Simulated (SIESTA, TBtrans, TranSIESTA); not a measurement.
# Transport through 3 layers of Mo in V(110), on the host's in-plane sites

A study of how the conductance of 3 layers of Mo in V(110), on the host's in-plane sites changes with the level of theory. The current runs along the third cell vector; the first and last atoms are layers of the leads.

Calculated with SIESTA 5.4.2, TranSIESTA 5.4.2 and TBtrans 5.4.2; PBE, numerical atomic orbitals (DZP), PseudoDojo norm-conserving files converted to PSML; other levels are named step by step, in the first sound run; inputs show where later runs differ.

## 1. Starting point

The cell holds 16 atoms: 13 V and 3 Mo. Cell: a = 2.990 Å, b = 2.589 Å, c = 34.973 Å, α = 90.0°, β = 90.0°, γ = 54.7°. Regions: left electrode layer, 4 atoms (4 V); scattering region, 8 atoms (5 V and 3 Mo); right electrode layer, 4 atoms (4 V). The structure's axis is c.

Structure file:

```xyz
16
Lattice="2.9900 0.0000 0.0000 1.4950 2.1142 0.0000 0.0000 0.0000 34.9725" Properties=species:S:1:pos:R:3 pbc="T T T"
V     0.0000    0.0000    1.0571
V     1.4950    0.0000    3.1714
V     0.0000    0.0000    5.2856
V     1.4950    0.0000    7.3999
V     0.0000    0.0000    9.5141
V     1.4950    0.0000   11.6284
Mo    0.0000    0.0000   13.9334
Mo    1.4950    0.0000   16.4291
Mo    0.0000    0.0000   18.9249
V     1.4950    0.0000   21.2299
V     0.0000    0.0000   23.3442
V     1.4950    0.0000   25.4584
V     0.0000    0.0000   27.5727
V     1.4950    0.0000   29.6869
V     0.0000    0.0000   31.8012
V     1.4950    0.0000   33.9154
```

## 2. Bulk run of the lead

First the electrode alone: a periodic run of one principal layer, saved for the self-energies. Its Fermi level is the reference for all that follows.

ELEC.fdf

```
SystemLabel ELEC
NumberOfAtoms 4
NumberOfSpecies 2
%block ChemicalSpeciesLabel
  1 23 V
  2 42 Mo
%endblock ChemicalSpeciesLabel
LatticeConstant 1.0 Ang
%block LatticeVectors
  2.990000 0.000000 0.000000
  1.495000 2.114249 0.000000
  0.000000 0.000000 8.456997
%endblock LatticeVectors
AtomicCoordinatesFormat Ang
%block AtomicCoordinatesAndAtomicSpecies
  0.000000 0.000000 1.057125 1
  1.495000 0.000000 3.171374 1
  0.000000 0.000000 5.285623 1
  1.495000 0.000000 7.399872 1
%endblock AtomicCoordinatesAndAtomicSpecies
XC.Functional GGA
XC.Authors PBE
PAO.BasisSize DZP
PAO.EnergyShift 0.01 Ry
PAO.SplitNorm 0.15
Mesh.Cutoff 300 Ry
ElectronicTemperature 300 K
Spin non-polarized
MaxSCFIterations 200
SCF.MustConverge true
SCF.DM.Tolerance 0.0001
SCF.H.Tolerance 0.001 eV
SCF.Mixer.Method Pulay
SCF.Mixer.Weight 0.05
SCF.Mixer.History 10
WriteMullikenPop 1
%block kgrid.MonkhorstPack
  10 0 0 0.0
  0 10 0 0.0
  0 0 12 0.0
%endblock kgrid.MonkhorstPack
Diag.ParallelOverK true
TS.HS.Save true
TS.DE.Save true
```

The run is started by

```console
> OMP_NUM_THREADS=1 mpirun -n 4 siesta ELEC.fdf > dzp.lead.out
```

What it wrote:

```text
[set-up: chosen lines alone; mixer, timer, moment and ruler lines and repeats of a warning are left out throughout]
                           *  WELCOME TO SIESTA  *
reinit: Reading from file ELEC.fdf
reinit: System Label: ELEC
Semicore shell(s) with  8 electrons included in the valence for V
Semicore shell(s) with  8 electrons included in the valence for Mo
%block PAO.Basis                 # Define Basis set
# WARNING: This information might be incomplete!
V                     5                    # Species label, number of l-shells
 n=3   0   1                         # n, l, Nzeta
   2.705
   1.000
 n=4   0   2                         # n, l, Nzeta
   7.341      5.463
   1.000      1.000
 n=3   1   1                         # n, l, Nzeta
   3.021
   1.000
 n=4   1   1                         # n, l, Nzeta
   7.341
   1.000
 n=3   2   2                         # n, l, Nzeta
   4.839      3.154
   1.000      1.000
Mo                    5                    # Species label, number of l-shells
 n=4   0   1                         # n, l, Nzeta
   2.931
   1.000
 n=5   0   2                         # n, l, Nzeta
   7.780      5.825
   1.000      1.000
 n=4   1   1                         # n, l, Nzeta
   3.346
   1.000
 n=5   1   1                         # n, l, Nzeta
   7.780
   1.000
 n=4   2   2                         # n, l, Nzeta
   5.681      3.889
   1.000      1.000
%endblock PAO.Basis
siesta: System type = bulk
initatomlists: Number of atoms, orbitals, and projectors:      4    76    72
redata: Spin configuration                          = none
redata: Mesh Cutoff                                 =   300.0000 Ry
redata: Max. number of SCF Iter                     =      200
Total number of electrons:    52.000000
siesta: k-grid: Number of k-points = 660
Attempting to read DM from file... Failed...
InitMesh: MESH = 30 x 24 x 90 = 64800
InitMesh: Mesh cutoff (required, used) =   300.000   313.007 Ry
[...]
iscf     Eharris(eV)        E_KS(eV)     FreeEng(eV)     dDmax    Ef(eV) dHmax(eV)
   scf:    1    -7973.373642    -8024.206647    -8024.217739  1.306761 -5.275384  7.589410
   scf:    2    -8027.110361    -8025.685622    -8025.695589  0.026186 -5.420800  6.696913
   scf:    3    -8032.902772    -8030.807372    -8030.823233  0.187945 -6.675566  0.021094
   scf:    4    -8030.808214    -8030.807840    -8030.823596  0.001091 -6.669963  0.031613
   scf:    5    -8030.809062    -8030.808462    -8030.824094  0.008603 -6.681007  0.008452
   scf:    6    -8030.808643    -8030.808554    -8030.824143  0.001990 -6.682571  0.003847
   scf:    7    -8030.808635    -8030.808603    -8030.824144  0.000480 -6.680517  0.013658
   scf:    8    -8030.808627    -8030.808617    -8030.824157  0.000678 -6.683269  0.004511
   scf:    9    -8030.808618    -8030.808618    -8030.824159  0.000178 -6.684925  0.000727
   scf:   10    -8030.808618    -8030.808618    -8030.824159  0.000014 -6.685024  0.000366
SCF Convergence by DM+H criterion
max |DM_out - DM_in|         :     0.0000142716
max |H_out - H_in|      (eV) :     0.0003659636
SCF cycle converged after 10 iterations
[...]
siesta: E_KS(eV) =            -8030.8086
[...]
Max    0.004247    constrained
[...]
siesta: Final energy (eV):
siesta:  Band Struct. =   -1786.106989
siesta:       Kinetic =    3322.336784
siesta:       Hartree =    1557.666020
siesta:         Edftu =       0.000000
siesta:       Eso     =       0.000000
siesta:    Ext. field =       0.000000
siesta:         Exch. =   -1168.910824
siesta:         Corr. =     -77.391042
siesta:     Bulk bias =       0.000000
siesta:   Exch.-corr. =   -1246.301866
siesta:  Ion-electron =   -6965.891652
siesta:       Ion-ion =   -4698.617904
siesta:       Ekinion =       0.000000
siesta: D3 dispersion =       0.000000
siesta:         Total =   -8030.808618
siesta:         Fermi =      -6.685024
[...]
WARNING: BASIS_ENTHALPY and BASIS_HARRIS_ENTHALPY files are deprecated. They will be removed in future releases.
[...]
Mulliken Atomic Populations:
Atom #   charge [q] valence [e]  Species
     1    -0.000000   13.000000  V
     2     0.000000   13.000000  V
     3     0.000000   13.000000  V
     4    -0.000000   13.000000  V
--------------------
 Total    -0.000000
[...]
Job completed
Job completed
```

Elapsed: 17 s, on 4 MPI ranks of Arm Neoverse V1, shared host; peak memory 0.72 GiB.

Numbers from this step:

```
free energy                                    : -8030.8242 eV
Fermi energy                                   : -6.685 eV
orbitals                                       : 76
largest coupling past the next principal layer : 0 eV
```

SIESTA lists orbital radii in bohr. The longest on the lead's atoms, 7.34 bohr, is 3.88 Å, so two such orbitals overlap up to 7.77 Å; the nearest atoms of layers two apart are 10.68 Å apart. The projectors of the pseudopotentials let the Hamiltonian reach a little farther than the overlap.

A principal layer may touch only the next one. The stored Hamiltonian has no element past the next layer.

## 3. Self-consistent junction, 0 V, case PBE, DZP

This step: PBE, numerical atomic orbitals (DZP), PseudoDojo norm-conserving files converted to PSML; open system by non-equilibrium Green functions (TranSIESTA 5.4.2).

Now the junction itself. A periodic cycle gives a start, then the density is found from Green functions with open boundaries, summed on a complex contour that starts below the deepest valence shell.

DEV.fdf

```
SystemLabel DEV
NumberOfAtoms 16
NumberOfSpecies 2
%block ChemicalSpeciesLabel
  1 23 V
  2 42 Mo
%endblock ChemicalSpeciesLabel
LatticeConstant 1.0 Ang
%block LatticeVectors
  2.990000 0.000000 0.000000
  1.495000 2.114249 0.000000
  0.000000 0.000000 34.972539
%endblock LatticeVectors
AtomicCoordinatesFormat Ang
%block AtomicCoordinatesAndAtomicSpecies
  0.000000 0.000000 1.057125 1
  1.495000 0.000000 3.171374 1
  0.000000 0.000000 5.285623 1
  1.495000 0.000000 7.399872 1
  0.000000 0.000000 9.514122 1
  1.495000 0.000000 11.628371 1
  0.000000 0.000000 13.933379 2
  1.495000 0.000000 16.429145 2
  0.000000 0.000000 18.924911 2
  1.495000 0.000000 21.229918 1
  0.000000 0.000000 23.344168 1
  1.495000 0.000000 25.458417 1
  0.000000 0.000000 27.572666 1
  1.495000 0.000000 29.686916 1
  0.000000 0.000000 31.801165 1
  1.495000 0.000000 33.915414 1
%endblock AtomicCoordinatesAndAtomicSpecies
XC.Functional GGA
XC.Authors PBE
PAO.BasisSize DZP
PAO.EnergyShift 0.01 Ry
PAO.SplitNorm 0.15
Mesh.Cutoff 300 Ry
ElectronicTemperature 300 K
Spin non-polarized
MaxSCFIterations 200
SCF.MustConverge true
SCF.DM.Tolerance 0.002
SCF.H.Tolerance 0.03 eV
TS.SCF.DM.Tolerance 0.0001
TS.SCF.H.Tolerance 2.205e-04 Ry
SCF.Mixer.Method Pulay
SCF.Mixer.Weight 0.05
SCF.Mixer.History 10
WriteMullikenPop 1
%block kgrid.MonkhorstPack
  10 0 0 0.0
  0 10 0 0.0
  0 0 2 0.0
%endblock kgrid.MonkhorstPack
%block TS.Elecs
  Left
  Right
%endblock TS.Elecs
%block TS.Elec.Left
  HS ELEC.TSHS
  DM-init bulk
  chemical-potential Left
  semi-inf-direction -A3
  electrode-position 1
  bulk true
  Eta 0.0001 eV
  Out-of-core true
  tbt.Out-of-core false
%endblock TS.Elec.Left
%block TS.Elec.Right
  HS ELEC.TSHS
  DM-init bulk
  chemical-potential Right
  semi-inf-direction +A3
  electrode-position end -1
  bulk true
  Eta 0.0001 eV
  Out-of-core true
  tbt.Out-of-core false
%endblock TS.Elec.Right
%block TS.ChemPots
  Left
  Right
%endblock TS.ChemPots
%block TS.ChemPot.Left
  mu V/2
  contour.eq
    begin
      C-Left
      T-Left
    end
%endblock TS.ChemPot.Left
%block TS.Contour.C-Left
  part circle
  from -90.0 eV + V/2 to -10 kT + V/2
  points 40
  method g-legendre
%endblock TS.Contour.C-Left
%block TS.Contour.T-Left
  part tail
  from prev to inf
  points 10
  method g-fermi
%endblock TS.Contour.T-Left
%block TS.ChemPot.Right
  mu -V/2
  contour.eq
    begin
      C-Right
      T-Right
    end
%endblock TS.ChemPot.Right
%block TS.Contour.C-Right
  part circle
  from -90.0 eV - V/2 to -10 kT - V/2
  points 40
  method g-legendre
%endblock TS.Contour.C-Right
%block TS.Contour.T-Right
  part tail
  from prev to inf
  points 10
  method g-fermi
%endblock TS.Contour.T-Right
TS.Elecs.Neglect.Principal true
TS.Contours.Eq.Pole 2.5 eV
%block TS.Contours.nEq
  neq
%endblock TS.Contours.nEq
%block TS.Contour.nEq.neq
  part line
  from -|V|/2 - 5 kT to |V|/2 + 5 kT
  delta 0.02 eV
  method mid-rule
%endblock TS.Contour.nEq.neq
Diag.ParallelOverK true
SaveElectrostaticPotential true
DM.UseSaveDM true
SolutionMethod transiesta
TS.Voltage 0 eV
TS.SCF.dQ.Converge false
TS.Contours.nEq.Eta 0.005 eV
```

The run is started by

```console
> OMP_NUM_THREADS=1 mpirun -n 4 siesta DEV.fdf > dzp.scf0.out
```

What it wrote:

```text
[set-up: chosen lines alone; mixer, timer, moment and ruler lines and repeats of a warning are left out throughout]
                           *  WELCOME TO SIESTA  *
reinit: Reading from file DEV.fdf
reinit: System Label: DEV
Semicore shell(s) with  8 electrons included in the valence for V
Semicore shell(s) with  8 electrons included in the valence for Mo
# WARNING: This information might be incomplete!
siesta: System type = bulk
initatomlists: Number of atoms, orbitals, and projectors:     16   304   288
redata: Spin configuration                          = none
redata: Mesh Cutoff                                 =   300.0000 Ry
redata: Max. number of SCF Iter                     =      200
Total number of electrons:   211.000000
siesta: k-grid: Number of k-points = 116
Electrode: Left has very few k-points in the semi-infinite direction, at least 20 is recommended.
ts: Voltage                                         =    0.0000 Volts
ts: Electronic temperature                          =  300.000000 K
ts: Solution method                                 =    BTD
ts:           >> Electrodes <<
ts: >> Left
ts:   Semi-infinite direction for electrode         = negative wrt. E3
ts:   Chemical shift                                =    0.000000 eV
ts:   Electronic temperature                        =  300.000000 K
ts:   Bulk H, S in electrode region                 =    T
ts: >> Right
ts:   Semi-infinite direction for electrode         = positive wrt. E3
ts:   Chemical shift                                =    0.000000 eV
ts:   Electronic temperature                        =  300.000000 K
ts:   Bulk H, S in electrode region                 =    T
ts:            >> Residual contour <<
ts:    Number of poles                              =   16
ts:          >> Equilibrium contour <<
 Left principal cell is perfect!
 Right principal cell is perfect!
Attempting to read DM, EDM from TSDE file... Failed...
Attempting to read DM from file... Failed...
transiesta: Initialization run using siesta
InitMesh: MESH = 30 x 24 x 384 = 276480
InitMesh: Mesh cutoff (required, used) =   300.000   328.310 Ry
[...]
iscf     Eharris(eV)        E_KS(eV)     FreeEng(eV)     dDmax    Ef(eV) dHmax(eV)
   scf:    1   -25436.001898   -29749.732166   -29749.770205  1.369516 -4.747402892.572613
   scf:    2   301744.880901    70196.122589    70196.108248 20.294004-25.282972**********
   scf:    3   -60982.042277   -26219.750172   -26219.797485 19.625062 -5.887772**********
   scf:    4   -31836.867736   -31803.567131   -31803.605892  2.580418 -5.735208 37.178311
   scf:    5   -31806.390939   -31815.456139   -31815.492836  0.129536 -5.557787 34.717881
   scf:    6   -31802.484666   -31811.534316   -31811.571355  0.039279 -5.625402 60.426643
   scf:    7   -31812.413317   -31813.222325   -31813.258854  0.028159 -5.689103 56.650730
   scf:    8   -30213.861737   -31324.638956   -31324.688364  0.269366 -6.910832445.949541
   scf:    9   -31700.064061   -31822.543428   -31822.583634  0.341314 -6.725896 52.161449
   scf:   10   -31749.398576   -31794.101549   -31794.156076  0.157332 -7.263868119.809947
   scf:   11   -31805.026263   -31799.800950   -31799.855263  0.011041 -7.272797113.513444
   scf:   12   -31836.379733   -31820.809037   -31820.862599  0.027079 -7.333158 74.988369
[... 51 further cycles ...]
ts-scf:   41   -38591.694673   -38591.673912   -38591.673912  0.000555 -7.407558  0.017631
ts-q:         D        E1        C1        E2        C2         dQ
ts-q:   106.342    51.340     0.662    51.340     0.657  0.749E-03
ts-scf:   42   -38591.672750   -38591.673420   -38591.673420  0.000301 -7.407558  0.015657
ts-q:   106.342    51.340     0.662    51.340     0.657  0.787E-03
ts-scf:   43   -38591.675637   -38591.674502   -38591.674502  0.000230 -7.407558  0.012313
ts-q:   106.341    51.340     0.662    51.340     0.657  0.645E-03
ts-scf:   44   -38591.665806   -38591.670253   -38591.670253  0.000217 -7.407558  0.004491
ts-q:   106.341    51.340     0.662    51.340     0.657  0.590E-03
ts-scf:   45   -38591.678578   -38591.674454   -38591.674454  0.000205 -7.407558  0.010090
ts-q:   106.341    51.340     0.662    51.340     0.657  0.656E-03
ts-scf:   46   -38591.680599   -38591.677481   -38591.677481  0.000113 -7.407558  0.009255
ts-q:   106.341    51.340     0.662    51.340     0.657  0.713E-03
ts-scf:   47   -38591.679998   -38591.678700   -38591.678700  0.000109 -7.407558  0.004036
ts-q:   106.341    51.340     0.662    51.340     0.657  0.717E-03
ts-scf:   48   -38591.679065   -38591.678880   -38591.678880  0.000017 -7.407558  0.003395
ts-q:   106.341    51.340     0.662    51.340     0.657  0.732E-03
ts-scf:   49   -38591.679019   -38591.678939   -38591.678939  0.000032 -7.407558  0.003744
ts-q:   106.341    51.340     0.662    51.340     0.657  0.727E-03
ts-scf:   50   -38591.678931   -38591.678938   -38591.678938  0.000036 -7.407558  0.003798
ts-q:   106.341    51.340     0.662    51.340     0.657  0.733E-03
ts-scf:   51   -38591.680691   -38591.679811   -38591.679811  0.000071 -7.407558  0.003031
ts-q:   106.341    51.340     0.662    51.340     0.657  0.719E-03
ts-scf:   52   -38591.678716   -38591.679273   -38591.679273  0.000065 -7.407558  0.002445
SCF Convergence by DM+H criterion
max |DM_out - DM_in|         :     0.0000653890
max |H_out - H_in|      (eV) :     0.0024453443
     Q(TS) - Q(dev)          :     0.0007189847
SCF cycle converged after 52 iterations
[...]
siesta: E_KS(eV) =           -31834.5680
[...]
Max    0.351854    constrained
[...]
Max    0.351854    constrained
[...]
transiesta: Charge distribution, target =    211.00000
Total charge                  [Q]  :    211.00072
Device                        [D]  :    106.34115
Left                          [E1] :    51.34026
Left                 / device [C1] :     0.66184
Right                         [E2] :    51.34026
Right                / device [C2] :     0.65746
Other                         [O]  :      0.65974
Excess charge                [dQ]  :  7.18985E-04
[...]
siesta: Final energy (eV):
siesta:  Band Struct. =   -7286.530368
siesta:       Kinetic =   12609.241251
siesta:       Hartree =    5918.820481
siesta:         Edftu =       0.000000
siesta:       Eso     =       0.000000
siesta:    Ext. field =       0.000000
siesta:         Exch. =   -4575.242462
siesta:         Corr. =    -316.307857
siesta:     Bulk bias =       0.000000
siesta:   Exch.-corr. =   -4891.550319
siesta:  Ion-electron =  -26772.588200
siesta:       Ion-ion =  -18698.491233
siesta:       Ekinion =       0.000000
siesta: D3 dispersion =       0.000000
siesta:         Total =  -31834.568020
ts:         E-dN  =       0.000000
ts:     Band Stru =   -3645.917332
ts:       Kinetic =    5972.399024
ts:      Ion-elec =  -26892.857225
ts:         Total =  -38591.679273
siesta:         Fermi =      -7.407558
siesta: Atomic forces (eV/Ang):
siesta:      1   -0.000000    0.000000   -0.004157
siesta:      2   -0.000000    0.000000   -0.005961
siesta:      3    0.000000   -0.000000    0.004163
siesta:      4   -0.000000   -0.000000   -0.204044
siesta:      5    0.000000    0.000001    0.134893
siesta:      6    0.000001    0.000001    0.283872
siesta:      7   -0.000001   -0.000001    0.351854
siesta:      8   -0.000000    0.000000    0.000054
siesta:      9   -0.000001   -0.000001   -0.349796
siesta:     10    0.000001    0.000001   -0.291410
siesta:     11   -0.000000    0.000000   -0.065227
siesta:     12    0.000000    0.000001   -0.060091
siesta:     13   -0.000000   -0.000001    0.180780
siesta:     14   -0.000000   -0.000000    0.017098
siesta:     15   -0.000000    0.000000    0.005804
siesta:     16    0.000000   -0.000000    0.004031
siesta: ----------------------------------------
siesta:    Tot   -0.000000   -0.000000    0.001862
[...]
WARNING: BASIS_ENTHALPY and BASIS_HARRIS_ENTHALPY files are deprecated. They will be removed in future releases.
[...]
Mulliken Atomic Populations:
Atom #   charge [q] valence [e]  Species
     1    -0.000000   13.000000  V
     2    -0.000002   13.000002  V
     3    -0.000232   13.000232  V
     4    -0.000816   13.000816  V
     5    -0.002714   13.002714  V
     6     0.083214   12.916786  V
     7    -0.079842   14.079842  Mo
     8     0.000046   13.999954  Mo
     9    -0.079610   14.079610  Mo
    10     0.083162   12.916838  V
    11    -0.003808   13.003808  V
    12    -0.001254   13.001254  V
    13     0.001163   12.998837  V
    14    -0.000023   13.000023  V
    15    -0.000002   13.000002  V
    16    -0.000000   13.000000  V
--------------------
 Total    -0.000719
[...]
Job completed
Job completed
```

Run time: 8.1 min. Hardware: 4 MPI ranks; peak memory 1.1 GiB.

Numbers from this step:

- orbitals: 304
- excess charge of the open region: 7.19e-4 e

The open region is not held to a fixed charge; it ends 7.2e-4 electron over neutrality, which is small.

(Part 1 of 4 ends here.)

[Logs are printed without paths, hosts, clocks, repeated set-up lines and the standing remarks that a program may print on its own settings, such as how far it seeks lower states.]

[Hosts, paths, dates, database ids (printed as entryN), source tags and the programs' standing remarks are cut or masked in the printed files.]

[The hand estimate by Mott's formula is printed only where it lies within 25 % of the full integral.]
